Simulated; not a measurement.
# Pulling apart: 1-atom Al bridge, between Al (111) faces with pyramids, part 3 of 3

Aim: conductance and force as the electrodes are drawn apart.

DFT PBE, plane waves, PAW; relaxation of a junction, electrodes held but for their tips (the session's first sound run).

So far, conductance of the junction (G₀): step 3 (transmission between the leads, displacement 0 Å) 1.01; step 7 (displacement 0.6 Å) 1.09; step 9 (displacement 0.9 Å) 0.987; step 11 (displacement 1.2 Å) 0.590; step 13 (displacement 1.5 Å) 0.344.

### 15. Transmission between the leads, displacement 1.9 Å

This step: DFT PBE, plane waves, PAW; transmission of a junction between electrodes.

Input file input.yaml:

```yaml
crystal:
  lattice:
    - [8.570134188, 0.0, 0.0]
    - [4.285067094, 7.4219539206, 0.0]
    - [0.0, 0.0, 27.7079869883]
  atoms:
    - { symbol: Al, position: [0.722222222, 0.722222222, 0.0] }
    - { symbol: Al, position: [0.722222222, 0.055555556, 0.0] }
    - { symbol: Al, position: [0.722222222, 0.388888889, 0.0] }
    - { symbol: Al, position: [0.055555556, 0.722222222, 0.0] }
    - { symbol: Al, position: [0.0555555557, 0.0555555557, 0.0] }
    - { symbol: Al, position: [0.0555555557, 0.3888888887, 0.0] }
    - { symbol: Al, position: [0.388888889, 0.722222222, 0.0] }
    - { symbol: Al, position: [0.3888888887, 0.0555555557, 0.0] }
[... 51 atom lines left out ...]
    - { symbol: Al, position: [0.944444444, 0.277777778, 0.915818673] }
    - { symbol: Al, position: [0.277777778, 0.611111111, 0.915818673] }
    - { symbol: Al, position: [0.277777778, 0.944444444, 0.915818673] }
    - { symbol: Al, position: [0.277777778, 0.277777778, 0.915818673] }
kpoints:
  mp_grid: { grid: [4, 4, 1] }
scf:
  occupations: { method: fermi_dirac, width: 0.1 }
hamiltonian:
  xc: pbe
output:
  transmission:
    leads: [[54, 0]]
    e_range: [-0.42, 0.42]
    de: 0.035
    kmesh: [4, 4]
  write_potential: true
  write_density: true
  volumetric_format: npy
```

On the command line:

```console
> dft run input.yaml --threads 16 --pin off --max-ram 61440MiB --backend cuda --events-out ev --progress --plain --runs-dir out --max-vram 78GiB
```

Wall time 38 s (1 × NVIDIA GB200 with 16 threads of Arm Neoverse V2, shared host); peak memory 4.8 GiB.

The conductance is 0.160 G₀. The conductance is 0.47 times that of the last run that gave one. The lead's Hamiltonian steps by 23.1 meV, which the program lets pass, though it counts in the error estimate. The largest term of the program's error estimate is 33 %, from band edges of the leads and from resonances.

### 16. Relaxing the junction, displacement 2.4 Å

This step: DFT PBE, plane waves, PAW; relaxation of a junction, electrodes held but for their tips.

The electrodes are moved to a displacement of 2.4 Å, starting from the last relaxed geometry, with the added length put in thirds behind each tip atom and into one gap between the tips; the free atoms then relax.

The cell differs from the one that the last finished run ended in (c 27.708 → 28.208 Å).

Input file input.yaml:

```yaml
crystal:
  lattice:
    - [8.570134188, 0.0, 0.0]
    - [4.285067094, 7.4219539206, 0.0]
    - [0.0, 0.0, 28.2079869883]
  atoms:
    - { symbol: Al, position: [0.722222222, 0.722222222, 0.0] }
    - { symbol: Al, position: [0.722222222, 0.055555556, 0.0] }
    - { symbol: Al, position: [0.722222222, 0.388888889, 0.0] }
    - { symbol: Al, position: [0.055555556, 0.722222222, 0.0] }
    - { symbol: Al, position: [0.055555556, 0.055555556, 0.0] }
    - { symbol: Al, position: [0.055555556, 0.388888889, 0.0] }
    - { symbol: Al, position: [0.388888889, 0.722222222, 0.0] }
    - { symbol: Al, position: [0.388888889, 0.055555556, 0.0] }
[... 51 atom lines left out ...]
    - { symbol: Al, position: [0.944444444, 0.277777778, 0.917310827] }
    - { symbol: Al, position: [0.277777778, 0.611111111, 0.917310827] }
    - { symbol: Al, position: [0.277777778, 0.944444444, 0.917310827] }
    - { symbol: Al, position: [0.277777778, 0.277777778, 0.917310827] }
kpoints:
  mp_grid: { grid: [2, 2, 1] }
scf:
  occupations: { method: fermi_dirac, width: 0.1 }
hamiltonian:
  xc: pbe
relax:
  constraints:
    - { sites: [0, 1, 2, 3, 4, 5, 6, 7, 8, 9, 10, 11, 12, 13, 14, 15, 16, 17, 18, 19, 20, 21, 22, 23, 24, 25, 26, 36, 37, 38, 39, 40, 41, 42, 43, 44, 45, 46, 47, 48, 49, 50, 51, 52, 53, 54, 55, 56, 57, 58, 59, 60, 61, 62] }
  f_tol: 0.05
  max_steps: 45
```

It took 2.4 s on 1 × NVIDIA GB200 with 16 threads; peak memory 1.3 GiB; 5.8 s of CPU time.

The largest force component on a free atom ends at 0.016 eV/Å, under the limit of 0.05. The apex atoms end 8.11 Å apart, and their nearest bridge atoms lie at 2.72 Å (Al–Al) and 5.38 Å (Al–Al).

### 17. The series together

Times are for 1 × NVIDIA GB200 with 16 threads of Arm Neoverse V2, shared host. The series side by side:

| no. | displacement (Å) | energy at zero smearing less the lowest (eV) | time | memory (GiB) |
| --- | --- | --- | --- | --- |
| 1 | 0 | 0 | 2.5 s | 1.3 |
| 2 | 0.3 | 0.1538 | 1.9 s | 1.3 |
| 3 | 0.6 | 0.3244 | 1.9 s | 1.4 |
| 4 | 0.9 | 0.5017 | 2.3 s | 1.3 |
| 5 | 1.2 | 0.6323 | 3.5 s | 1.3 |
| 6 | 1.5 | 0.7218 | 2.5 s | 1.4 |
| 7 | 1.9 | 0.7985 | 2.1 s | 1.3 |
| 8 | 2.4 | 0.8532 | 2.4 s | 1.3 |

### 18. Transmission between the leads, displacement 2.4 Å

This step: DFT PBE, plane waves, PAW; transmission of a junction between electrodes.

Input file input.yaml:

```yaml
crystal:
  lattice:
    - [8.570134188, 0.0, 0.0]
    - [4.285067094, 7.4219539206, 0.0]
    - [0.0, 0.0, 28.2079869883]
  atoms:
    - { symbol: Al, position: [0.722222222, 0.722222222, 0.0] }
    - { symbol: Al, position: [0.722222222, 0.055555556, 0.0] }
    - { symbol: Al, position: [0.722222222, 0.388888889, 0.0] }
    - { symbol: Al, position: [0.055555556, 0.722222222, 0.0] }
    - { symbol: Al, position: [0.0555555557, 0.0555555557, 0.0] }
    - { symbol: Al, position: [0.0555555557, 0.3888888887, 0.0] }
    - { symbol: Al, position: [0.388888889, 0.722222222, 0.0] }
    - { symbol: Al, position: [0.3888888887, 0.0555555557, 0.0] }
[... 51 atom lines left out ...]
    - { symbol: Al, position: [0.944444444, 0.277777778, 0.917310827] }
    - { symbol: Al, position: [0.277777778, 0.611111111, 0.917310827] }
    - { symbol: Al, position: [0.277777778, 0.944444444, 0.917310827] }
    - { symbol: Al, position: [0.277777778, 0.277777778, 0.917310827] }
kpoints:
  mp_grid: { grid: [4, 4, 1] }
scf:
  occupations: { method: fermi_dirac, width: 0.1 }
hamiltonian:
  xc: pbe
output:
  transmission:
    leads: [[54, 0]]
    e_range: [-0.42, 0.42]
    de: 0.035
    kmesh: [4, 4]
  write_potential: true
  write_density: true
  volumetric_format: npy
```

Run time: 38 s. Hardware: 1 × NVIDIA GB200 with 16 threads; peak memory 4.6 GiB.

Table of transmission, one spin by energy, zero at the Fermi level:

| energy (eV) | transmission, one spin |
| --- | --- |
| -0.420 | 0.0847 |
| -0.385 | 0.0824 |
| -0.350 | 0.0787 |
| -0.315 | 0.0775 |
| -0.280 | 0.0739 |
| -0.245 | 0.0723 |
| -0.210 | 0.0693 |
| -0.175 | 0.0677 |
| -0.140 | 0.0658 |
| -0.105 | 0.0663 |
| -0.070 | 0.0671 |
| -0.035 | 0.0645 |
| 0.000 | 0.0596 |
| 0.035 | 0.0559 |
| 0.070 | 0.0535 |
| 0.105 | 0.0517 |
| 0.140 | 0.0507 |
| 0.175 | 0.0502 |
| 0.210 | 0.0509 |
| 0.245 | 0.0510 |
| 0.280 | 0.0510 |
| 0.315 | 0.0516 |
| 0.350 | 0.0498 |
| 0.385 | 0.0484 |
| 0.420 | 0.0479 |

The conductance is 0.0598 G₀. The conductance is 0.37 times that of the last run that gave one. The lead's Hamiltonian steps by 21.6 meV, which the program lets pass, though it counts in the error estimate. The largest term of the program's error estimate is 31 %, from the k-mesh.

### 19. Side by side

Times are for 1 × NVIDIA GB200 with 16 threads of Arm Neoverse V2, shared host. The runs compared:

| no. | displacement (Å) | conductance at 300 K (G₀) | time | memory (GiB) |
| --- | --- | --- | --- | --- |
| 1 | 0 | 1.013 | 91 s | 7.7 |
| 2 | 0.3 | 1.096 | 91 s | 6.6 |
| 3 | 0.6 | 1.087 | 85 s | 6.6 |
| 4 | 0.9 | 0.9874 | 83 s | 7.4 |
| 5 | 1.2 | 0.5897 | 86 s | 7.1 |
| 6 | 1.5 | 0.3439 | 39 s | 4.7 |
| 7 | 1.9 | 0.1604 | 38 s | 4.8 |
| 8 | 2.4 | 0.05984 | 38 s | 4.6 |

The runs together. Transmission against energy, zero at the Fermi level:

| energy (eV) | 0 | 0.3 | 0.9 | 1.2 | 1.9 | 2.4 |
| --- | --- | --- | --- | --- | --- | --- |
| -0.420 | 0.740 | 0.879 | 0.995 | 0.724 | 0.230 | 0.0847 |
| -0.385 | 0.750 | 0.894 | 0.997 | 0.715 | 0.224 | 0.0824 |
| -0.350 | 0.753 | 0.911 | 0.996 | 0.700 | 0.214 | 0.0787 |
| -0.280 | 0.813 | 0.947 | 0.993 | 0.674 | 0.201 | 0.0739 |
| -0.245 | 0.834 | 0.963 | 0.994 | 0.666 | 0.196 | 0.0723 |
| -0.210 | 0.864 | 0.990 | 0.993 | 0.652 | 0.188 | 0.0693 |
| -0.175 | 0.896 | 1.01 | 0.993 | 0.642 | 0.183 | 0.0677 |
| -0.140 | 0.971 | 1.03 | 0.993 | 0.632 | 0.178 | 0.0658 |
| -0.070 | 1.06 | 1.03 | 1.00 | 0.624 | 0.179 | 0.0671 |
| -0.035 | 0.960 | 1.05 | 0.983 | 0.610 | 0.172 | 0.0645 |
| 0.000 | 0.987 | 1.07 | 0.986 | 0.591 | 0.160 | 0.0596 |
| 0.035 | 1.04 | 1.12 | 0.985 | 0.570 | 0.150 | 0.0559 |
| 0.070 | 1.11 | 1.18 | 0.985 | 0.554 | 0.144 | 0.0535 |
| 0.140 | 1.26 | 1.29 | 1.00 | 0.537 | 0.136 | 0.0507 |
| 0.175 | 1.36 | 1.37 | 1.03 | 0.537 | 0.135 | 0.0502 |
| 0.210 | 1.50 | 1.48 | 1.09 | 0.549 | 0.136 | 0.0509 |
| 0.245 | 1.64 | 1.60 | 1.16 | 0.556 | 0.136 | 0.0510 |
| 0.280 | 1.80 | 1.75 | 1.25 | 0.567 | 0.136 | 0.0510 |
| 0.350 | 2.11 | 2.06 | 1.45 | 0.577 | 0.132 | 0.0498 |
| 0.385 | 2.29 | 2.26 | 1.62 | 0.583 | 0.129 | 0.0484 |
| 0.420 | 2.48 | 2.48 | 1.89 | 0.606 | 0.128 | 0.0479 |

### 20. Outcome

* conductance at 0 Å: 1.01 G₀
* conductance at 0.3 Å: 1.10 G₀
* conductance at 0.6 Å: 1.09 G₀
* conductance at 0.9 Å: 0.987 G₀
* conductance at 1.2 Å: 0.590 G₀
* conductance at 1.5 Å: 0.344 G₀
* conductance at 1.9 Å: 0.160 G₀
* conductance at 2.4 Å: 0.0598 G₀
* largest mean force between two steps, from the relaxed energies: 0.95 nN

**Reading.** Along the trace the conductance goes from 1.01 G₀ to 0.0598 G₀, with a maximum of 1.10 G₀ on the way. The mean force, from the relaxations' energies at zero smearing, peaks at 0.95 nN between 0.6 and 0.9 Å and falls to 0.18 nN by the last step, so the contact gives way after its peak and the current then tunnels. From the first step to the last, the distance that grows most is that between a tip atom and the bridge, from 2.79 to 5.38 Å. Only 9 atoms are free. On the relaxations' thin mesh such forces are good to some tenths of a nN. Each step is relaxed from the one before without thermal motion; a real trace also samples thermal rearrangements. Transport is coherent and elastic here: the atoms are frozen, so scattering by vibrations plays no part. The free region is short: held atoms still bear up to 0.5 eV/Å after a relaxation. In 5 runs the program finds the step of the lead's Hamiltonian too large, so longer leads may change the transmission. One term of the program's error estimate for a conductance, of a junction or of the perfect wire, exceeds 1000 % in this session. A cell with an odd number of electrons ran without spin; a level of the scatterer near the Fermi level could split if spin were allowed.

[Logs are printed without paths, hosts, clocks, repeated set-up lines and the standing remarks that a program may print on its own settings, such as how far it seeks lower states.]

[Hosts, paths, dates, database ids (printed as entryN), source tags and the programs' standing remarks are cut or masked in the printed files.]
